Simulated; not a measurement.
# Offsets and T(E) for CdSe/CdS, part 4 of 4

Aim: the band alignment of CdSe/CdS and what a thin layer of the second crystal passes. The lead is CdSe wurtzite(0001) and the layer set into it CdS wurtzite(0001), on a common net of side 4.295 Å (-2.2 % and +2.3 % against typed lattice constants near PBE's). Layer spacings come from each crystal relaxed along the normal on that net, and the joins take bond lengths estimated from both crystals. The first steps treat the bulk crystals alone. r2SCAN has lattice constants of its own, so the true strain differs.

r2SCAN DFT, plane waves, PAW files (the session's first sound run).

So far. Step 10 (Relaxing the interfaces): The largest force component on a free atom ends at 0.0054 eV/Å. Step 12 (Band offsets on the relaxed joins): The valence offset is -0.43 eV. The program warns that the averaged potential varies by up to 0.19 eV inside a window, over its limit of 0.03 eV, so these middles are not quite bulk-like. The climbs have opposite signs, a built-in field, so the offset depends on where the windows lie.

### 13. A repeat with changed settings

This step: r2SCAN DFT, plane waves, PAW files; ballistic transmission by layer matching, the first crystal as both leads; changed: basis.ecutrho_ratio = 9, crystal.symmetry = {"detect": false}.

System of this step: CdSe (16) / CdS (4). The cell holds 20 atoms: 8 Se, 10 Cd and 2 S. Cell: a = 4.295 Å, b = 4.295 Å, c = 35.146 Å, α = 90.0°, β = 90.0°, γ = 120.0°. Regions: 0: CdSe, 16 atoms (8 Se and 8 Cd); 1: CdS, 4 atoms (2 S and 2 Cd). The structure's axis is c.

This run repeats an earlier one, its twin (the barrier run, CdSe 16 / CdS 4), with two settings changed (crystal.symmetry.detect, basis.ecutrho_ratio; files written aside). It is meant to test whether the numerical route changes the result or only the time and whether the cutoff of the density is converged. Where the input is shown as a difference, that is against the step before, not the twin.

input.yaml

```yaml
crystal:
  lattice:
    - [4.295, 0.0, 0.0]
    - [-2.1475, 3.7195791093, 0.0]
    - [0.0, 0.0, 35.1461118574]
  atoms:
    - { symbol: Se, position: [0.3333333333, 0.6666666667, 0.0] }
    - { symbol: Cd, position: [0.6666666667, 0.3333333333, 0.0261320887] }
    - { symbol: Se, position: [0.6666666667, 0.3333333333, 0.1016555952] }
    - { symbol: Cd, position: [0.3333333333, 0.6666666667, 0.1277876839] }
    - { symbol: Se, position: [0.3333333333, 0.6666666667, 0.2033111904] }
    - { symbol: Cd, position: [0.6666666667, 0.3333333333, 0.2294432791] }
    - { symbol: Se, position: [0.6666666667, 0.3333333333, 0.3049667856] }
    - { symbol: Cd, position: [0.3333333333, 0.6666666667, 0.3310988742] }
    - { symbol: Se, position: [0.3333333333, 0.6666666667, 0.4066223808] }
    - { symbol: Cd, position: [0.6666666667, 0.3333333333, 0.4327544694] }
    - { symbol: Se, position: [0.6666666667, 0.3333333333, 0.508277976] }
    - { symbol: Cd, position: [0.3333333333, 0.6666666667, 0.5344100646] }
    - { symbol: Se, position: [0.3333333333, 0.6666666667, 0.6099335712] }
    - { symbol: Cd, position: [0.6666666667, 0.3333333333, 0.6360656598] }
    - { symbol: Se, position: [0.6666666667, 0.3333333333, 0.7115891664] }
    - { symbol: Cd, position: [0.3333333333, 0.6666666667, 0.737721255] }
    - { symbol: S, position: [0.3333333333, 0.6666666667, 0.8098606468] }
    - { symbol: Cd, position: [0.6666666667, 0.3333333333, 0.8302150916] }
    - { symbol: S, position: [0.6666666667, 0.3333333333, 0.903238266] }
    - { symbol: Cd, position: [0.3333333333, 0.6666666667, 0.9235927108] }
  symmetry: { detect: false }
kpoints:
  mp_grid: { grid: [8, 8, 1] }
scf:
  occupations: { method: fermi_dirac, width: 0.02585 }
  max_iter: 120
hamiltonian:
  xc: r2scan
output:
  eigenvalues: true
  transmission:
    leads: [[6, 10]]
    kpoints: [[0.0, 0.0]]
    e_range: [-2.04, 2.56]
    de: 0.06
  write_potential: true
  write_density: true
  volumetric_format: npy
basis:
  ecutrho_ratio: 9
```

Started as:

```bash
> dft run input.yaml --threads 8 --pin off --max-ram 16384MiB --backend cpu --events-out ev --progress --plain --runs-dir out
```

Numbers of over 12 decimals in the logs are rounded to 6 here.

What it wrote:

```text
[...]
Crystal: 20 atoms, lattice volume = 561.480 Å³
Basis set: ecut = 500 eV, 14295 PW (Γ), exchange–correlation on 192×192×1600 points (64 copies of the dense FFT grid, shifted against one another)
Bands: 204, of which v1, the nominal top of the filled ones, is band 170 counted from 1 (169 counted from 0)
Symmetry: 1 space group operations
k-points: 34 of 64 (time reversal used)
[...]
SCF iter   1: F=—  HF=-128333.742157 eV  |F-HF|=—  |Δ(HF+E_count)|=         —  Δρ=5.35e-3  dr2=1.03e-1  dr2_τ=1.52e-1  ethr=1.77e-3  ⟨swp⟩=6.0  Hψ=24332  notcnv=0  defer=40
[...]
SCF iter   8: F=-128333.832075 eV  HF=-128333.832075 eV  |F-HF|=9.56e-9  |Δ(HF+E_count)|=   1.12e-7  Δρ=1.46e-6  dr2=1.96e-8  dr2_τ=8.75e-10  ethr=2.94e-11  ⟨swp⟩=8.9  Hψ=27659  notcnv=0
SCF 1 converged in 8 iterations: F = -128333.832075 eV  dr2 = 1.96e-8
[...]
transmission: 10 of 48 steps passed
transmission: 26 of 48 steps passed
transmission: 42 of 48 steps passed
transmission: 48 of 48 steps passed
SCF converged after 8 iterations
Free energy (F): -128333.832075 eV
[...]
Internal energy: -128333.832075 eV  (E = F + TS)
E sigma→0 (E₀):  -128333.832075 eV
Fermi energy:    7.455452 eV
[...]
--- Band table (eV; the first three rows and the last of 34) ---
  k-point 0: bands = [... 166 lower, 6.8117, 6.8117, 6.9349, 6.9349, 7.9570, 8.6528, 8.6807, 9.2374, ... 30 higher]
  k-point 1: bands = [... 166 lower, 6.5851, 6.6408, 6.6892, 6.8184, 8.7748, 9.1960, 9.2544, 9.7682, ... 30 higher]
  k-point 2: bands = [... 166 lower, 6.2891, 6.3513, 6.4013, 6.5410, 9.7235, 9.8900, 9.9545, 10.3140, ... 30 higher]
  k-point 33: bands = [... 166 lower, 5.7609, 5.9009, 6.0191, 6.1685, 9.9728, 9.9838, 10.1292, 10.1803, ... 30 higher]
--- Transmission ---
  basis      : 163 plane waves across, 48 finite elements along
  points     : 1, as listed
[...]
channels       : 0.000000e0 a spin
[...]
slowest decay  : 0.0828 /Å at (0.0000, 0.0000)
  junction   : crystal 0 to crystal 0, 19.65 to 47.65 Å
    transmission   : 0.000000e0 a spin
[...]
```

Elapsed: 2.1 min, on 8 threads of Arm Neoverse V2, shared host; peak memory 10 GiB.

The run converged, but its result is set aside: the leads' potential steps by 112 meV from one period to the next, far too much for a lead.

### 14. A repeat with changed settings

This step: r2SCAN DFT, plane waves, PAW files; ballistic transmission by layer matching, the first crystal as both leads; changed: scf.occupations.width = null, scf.occupations.method = "tetrahedron_uncorrected".

This run repeats an earlier one, its twin (the barrier run, CdSe 16 / CdS 4), with two settings changed (scf.occupations.method, scf.occupations.width; files written aside). It is meant to test how much rests on the smearing. Where the input is shown as a difference, that is against the step before, not the twin.

input.yaml, as its differences from that of step 13:

```diff
@@ -26,3 +26,2 @@
     - { symbol: Cd, position: [0.3333333333, 0.6666666667, 0.9235927108] }
-  symmetry: { detect: false }
 kpoints:
@@ -30,3 +29,3 @@
 scf:
-  occupations: { method: fermi_dirac, width: 0.02585 }
+  occupations: { method: tetrahedron_uncorrected }
   max_iter: 120
@@ -44,3 +43 @@
   volumetric_format: npy
-basis:
-  ecutrho_ratio: 9
```

What it wrote:

```text
band count auto-derived: 205 (N_el = 340.0; filled up to band 170; 204 by the electrons, moments and atoms)
[...]
Crystal: 20 atoms, lattice volume = 561.480 Å³
Basis set: ecut = 500 eV, 14295 PW (Γ), exchange–correlation on 128×128×1080 points (64 copies of the dense FFT grid, shifted against one another)
Bands: 205, of which v1, the nominal top of the filled ones, is band 170 counted from 1 (169 counted from 0)
Symmetry: 6 space group operations
[...]
k-points: 10 of 64 (time reversal used)
[...]
SCF iter   1: F=—  HF=-128333.741938 eV  |F-HF|=—  |Δ(HF+E_count)|=         —  Δρ=5.34e-3  dr2=1.02e-1  dr2_τ=1.52e-1  ethr=1.77e-3  ⟨swp⟩=6.0  Hψ=7227  notcnv=0  defer=24
[...]
SCF iter   8: F=-128333.832094 eV  HF=-128333.832094 eV  |F-HF|=7.68e-9  |Δ(HF+E_count)|=   1.07e-7  Δρ=1.44e-6  dr2=1.87e-8  dr2_τ=8.23e-10  ethr=2.94e-11  ⟨swp⟩=6.8  Hψ=7105  notcnv=0
SCF 1 converged in 8 iterations: F = -128333.832094 eV  dr2 = 1.87e-8
[...]
transmission: 10 of 48 steps passed
transmission: 26 of 48 steps passed
transmission: 42 of 48 steps passed
transmission: 48 of 48 steps passed
SCF converged after 8 iterations
Free energy (F): -128333.832094 eV
[...]
Internal energy: -128333.832094 eV  (E = F + TS)
E sigma→0 (E₀):  -128333.832094 eV
Fermi energy:    6.934905 eV
[...]
--- Band table (eV; the first three rows and the last of 10) ---
  k-point 0: bands = [... 166 lower, 6.8117, 6.8117, 6.9349, 6.9349, 7.9570, 8.6528, 8.6807, 9.2374, ... 31 higher]
  k-point 1: bands = [... 166 lower, 6.5851, 6.6408, 6.6892, 6.8184, 8.7749, 9.1960, 9.2544, 9.7682, ... 31 higher]
  k-point 2: bands = [... 166 lower, 6.2891, 6.3513, 6.4013, 6.5410, 9.7235, 9.8900, 9.9545, 10.3140, ... 31 higher]
  k-point 9: bands = [... 166 lower, 5.4858, 5.5281, 5.7067, 5.7486, 10.8967, 10.9102, 11.1714, 11.2091, ... 31 higher]
--- Transmission ---
  basis      : 163 plane waves across, 48 finite elements along
  points     : 1, as listed
[...]
channels       : 0.000000e0 a spin
[...]
slowest decay  : 0.0822 /Å at (0.0000, 0.0000)
  junction   : crystal 0 to crystal 0, 19.65 to 47.65 Å
    transmission   : 0.000000e0 a spin
[...]
```

It took 34 s on 8 threads; peak memory 5.8 GiB.

The run converged, but its result is set aside: the leads' potential steps by 112 meV from one period to the next, far too much for a lead.

### 15. What came out

| Quantity | Value |
| --- | --- |
| valence-band offset (barrier less lead) | -0.482 eV |
| conduction-band offset (barrier less lead) | -0.0568 eV |
| valence-band offset, relaxed joins | -0.427 eV |
| conduction-band offset, relaxed joins | -0.00152 eV |

On joins as laid the valence offset is -0.48 eV and the conduction offset -0.06 eV. The gaps are staggered (type II): the layer blocks holes and collects electrons. The averaged potential climbs by up to 0.31 eV across a window, a built-in field, so the offset depends on where it is read. The offsets join the lowest edges, whatever their valley, so carriers of one wavevector can meet a higher barrier. On relaxed joins the offsets are -0.43 and -0.00 eV. The averaged potential varies inside a window by more than the smaller offset, so the type isn't settled. r2SCAN still narrows gaps, if less than LDA and GGA do, and that error enters the offsets. The transmission is the mean over the listed wavevectors alone, without spin-orbit coupling.

[Logs are printed without paths, hosts, clocks, repeated set-up lines and the standing remarks that a program may print on its own settings, such as how far it seeks lower states.]

[Hosts, paths, dates, database ids (printed as entryN), source tags and the programs' standing remarks are cut or masked in the printed files.]
